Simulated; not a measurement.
# Band gap of MoSSe/MoSSe (bilayer of trigonal-prismatic sheets) from density functionals to GW, part 2 of 2

What gap does each level of theory give for MoSSe/MoSSe (bilayer of trigonal-prismatic sheets), and in what time?

Density functionals, hybrids and G0W0, plane waves, PAW. Known limits of the many-body steps: finite bands, screening cutoff and k mesh; no spin-orbit coupling in G0W0.

So far. Step 3 (PBE+SOC on the 9×9×1 mesh): Over mesh and listed points the gap is 0.850 eV, from k = Γ to k = (0.333, 0.333, 0.000). The least direct gap found is 1.022 eV, at k = (0.333, 0.333, 0.000). PBE+SOC against PBE: 0.850 − 0.866 = −0.016 eV, with the same mesh, set of files (read in its fully relativistic form for the spin-orbit run) and cutoff, and both edges at the same k points.

## Step 5: G0W0@PBE, 6×6×1 mesh, 555 empty bands, screening to 75 eV, PAW set soft_1 files

G0W0 replaces the xc potential by a self-energy built once from the orbitals of the start. Levels are corrected in the window of bands that the input names, at points of the mesh.

This step: G0W0 on PBE, plane waves, PAW; PAW set soft_1.

input.yaml

```yaml
crystal:
  lattice:
    - [3.2167932101, 0.0, 0.0]
    - [-1.6083966051, 2.7858246387, 0.0]
    - [0.0, 0.0, 42.0]
  atoms:
    - { symbol: Mo, position: [0.3333333333, 0.6666666667, 0.4289612056] }
    - { symbol: S, position: [0.6666666667, 0.3333333333, 0.4653944444] }
    - { symbol: Se, position: [0.6666666667, 0.3333333333, 0.3882719404] }
    - { symbol: Mo, position: [0.6666666667, 0.3333333333, 0.5752284647] }
    - { symbol: S, position: [0.0, 0.0, 0.6117280596] }
    - { symbol: Se, position: [0.0, 0.0, 0.5345905573] }
  periodic: [true, true, false]
kpoints:
  mp_grid: { grid: [6, 6, 1] }
hamiltonian:
  xc: pbe
  pseudopotentials: { kind: paw, paw: { folder: soft_1 } }
scf:
  occupations: { method: fixed }
  convergence: { dr2_threshold: 1.0e-10 }
gw:
  n_empty_bands: 555
  ecut_chi: 75.0
  qp_bands: [v2, c2]
  qp_kpoints: band_edges
  screening: { model: contour_deformation }
```

Started as:

```bash
$ dft run input.yaml --threads 4 --pin off --max-ram 17510MiB --backend cpu --events-out ev --progress --plain --runs-dir out
```

Numbers of over 12 decimals in the logs are rounded to 6 here.

What it wrote:

```text
[...]
Crystal: 6 atoms, lattice volume = 376.380 Å³
Basis set: ecut = 420 eV, 7473 PW (Γ)
Bands: 44, of which v1, the nominal top of the filled ones, is band 36 counted from 1 (35 counted from 0)
Symmetry: 6 space group operations
[...]
k-points: 7 of 36 (time reversal used)
[...]
1    38     -3.3166   -14.0018    -4.0266   -18.6318  0.7294    -2.7027    -2.7131  root
[...]
6    35     -5.8945   -19.1296     0.5436   -18.6990  0.7231    -5.7818    -5.7816  root
     6    36     -5.3511   -19.0929     0.5454   -18.6564  0.7227    -5.2424    -5.2421  root
     6    37     -4.2351   -16.0346    -3.7493   -20.4572  0.7177    -3.5491    -3.5618  root
     6    38     -3.6768   -16.0256    -3.7650   -20.4692  0.7170    -2.9858    -2.9983  root
[key lines of the parts left out:]
SCF converged after 17 iterations
Free energy (F): -22658.984704 eV
Fermi energy:    -5.102030 eV
```

Elapsed: 7.8 min, on 4 threads of Intel Xeon Platinum 8375C at 2.90GHz (Ice Lake), shared host; peak memory 6.9 GiB.

Numbers from this step:

```
bands summed                                    : 591
plane waves in the screening matrix             : 539
G0W0 gap over the corrected points              : 1.363 eV
k of the valence top                            : 0, 0, 0
k of the conduction bottom                      : 0.1667, 0.1667, 0
starting gap on the mesh                        : 0.8669 eV
Z at the valence top                            : 0.7269
Z at the conduction bottom                      : 0.7323
least direct G0W0 gap over the corrected points : 1.680 eV
```

Over all 7 irreducible mesh points the G0W0 gap is 1.363 eV, from k = Γ to k = (0.167, 0.167, 0.000). The PBE gap of this run on the mesh is 0.867 eV. Other states bound it: the two that bound the G0W0 gap lie 0.902 eV apart in PBE, so state for state the correction is 1.363 − 0.902 = +0.461 eV, while gap against gap it is 1.363 − 0.867 = +0.496 eV. The program's warnings for this run: metallic iterate.

## Step 6: The ladder

Each gap is the least one over the points named; times are wall times on shared hosts, not benchmarks. A G0W0 time includes the run's own self-consistent start. Runs with listed points see these and the mesh alone, so an edge that moves elsewhere is missed. Rows marked * are further runs, not shown as steps, whose inputs differ from the G0W0 step on the same start in the columns given; solver thresholds can differ too.

| level | mesh | files, cutoff | bands summed, screening | points | gap (eV) | valence top | conduction bottom | least direct gap (eV) | time |
| --- | --- | --- | --- | --- | --- | --- | --- | --- | --- |
| PBE | 9×9×1 | soft_1 PAW, 420 eV | - | mesh and path | 0.866 | Γ | (0.333, 0.333, 0.000) | 1.117 | 15 s |
| PBE+SOC | 9×9×1 | soft_1 PAW, 420 eV | - | mesh and listed points | 0.850 | Γ | (0.333, 0.333, 0.000) | 1.022 | 78 s |
| HSE06 | 6×6×1 | soft_1 PAW, 420 eV | - | mesh and listed points | 1.300 | Γ | (0.333, 0.333, 0.000) | 1.517 | 2.7 min |
| G0W0@PBE* | 6×6×1 | soft_1 PAW, 420 eV | 260, 41 eV | all 7 irreducible mesh points | 1.312 | Γ | (0.167, 0.167, 0.000) | 1.701 | 2.6 min |
| G0W0@PBE | 6×6×1 | soft_1 PAW, 420 eV | 591, 75 eV | all 7 irreducible mesh points | 1.363 | Γ | (0.167, 0.167, 0.000) | 1.680 | 7.8 min |

## Step 7: What came out

| Item | Value |
| --- | --- |
| PBE, over mesh and path | 0.866 eV |
| PBE+SOC, over mesh and listed points | 0.850 eV |
| HSE06, over mesh and listed points | 1.300 eV |
| G0W0@PBE (591 bands, 6×6×1), over all 7 irreducible mesh points | 1.363 eV |
| known limits | finite bands, screening cutoff and k mesh; no spin-orbit coupling in G0W0 |

**Reading.** The rows run from 0.850 eV (PBE+SOC) to 1.363 eV (G0W0@PBE (591 bands, 6×6×1)). They differ in mesh, bands and screening cutoff of G0W0 and the points over which the gap was sought as well as in level, so only pairs that share these are like for like. PBE+SOC against PBE: 0.850 − 0.866 = −0.016 eV, with the same mesh, set of files (read in its fully relativistic form for the spin-orbit run) and cutoff, and both edges at the same k points. The spin-orbit run sees mesh and listed points alone, so its gap is an upper bound: the coupling can move an edge off these points, the more so as this crystal has no centre of inversion, and the change over the zone, its sign included where it is small, is not known. G0W0@PBE (591 bands, 6×6×1) moves the gap of its own start on the mesh by 1.363 − 0.867 = +0.496 eV, with other states at the edges (they lie 0.902 eV apart at the start). Both edges that PBE shows over mesh and path lie at k points where levels were corrected. G0W0 has the conduction bottom at another k point than that. Levels at other points were not corrected, so a lower G0W0 gap elsewhere in the zone is not ruled out. What spin-orbit coupling does to the G0W0 levels was not computed, so no sum with the G0W0 gap is formed. For G0W0@PBE: from 260 bands and 41 eV to 591 bands and 75 eV the gap moves by 1.363 − 1.312 = +0.051 eV; bands and screening cutoff rise together, so their parts are not told apart. Two runs can't test a law of convergence, so the limit is not known. For G0W0@PBE (591 bands, 6×6×1): the program's warnings for this run: metallic iterate. For the further run with 260 bands on the 6×6×1 mesh, the program warns: metallic iterate. The G0W0 runs are scalar-relativistic. No pair of G0W0 runs that differ in the mesh alone is shown (6×6×1 is a supercell whose nearest images lie 19 Å apart), so the error from the mesh is not known here. G0W0 is shown with one set of atomic data (soft_1 PAW), so the error from the files is not known here.

[Paths, hosts, dates, memory and timing lines, banners, echoed tables and standing remarks are left out of the program output.]

[Logs are printed without paths, hosts, clocks, repeated set-up lines and the standing remarks that a program may print on its own settings, such as how far it seeks lower states.]

[Runs of the session that timed out or met a known fault of the program may be left out.]

[Cells called generated may have been cut or substituted from an entry of the Crystallography Open Database or the Materials Project.]

[Hosts, paths, dates, database ids (printed as entryN), source tags and the programs' standing remarks are cut or masked in the printed files.]
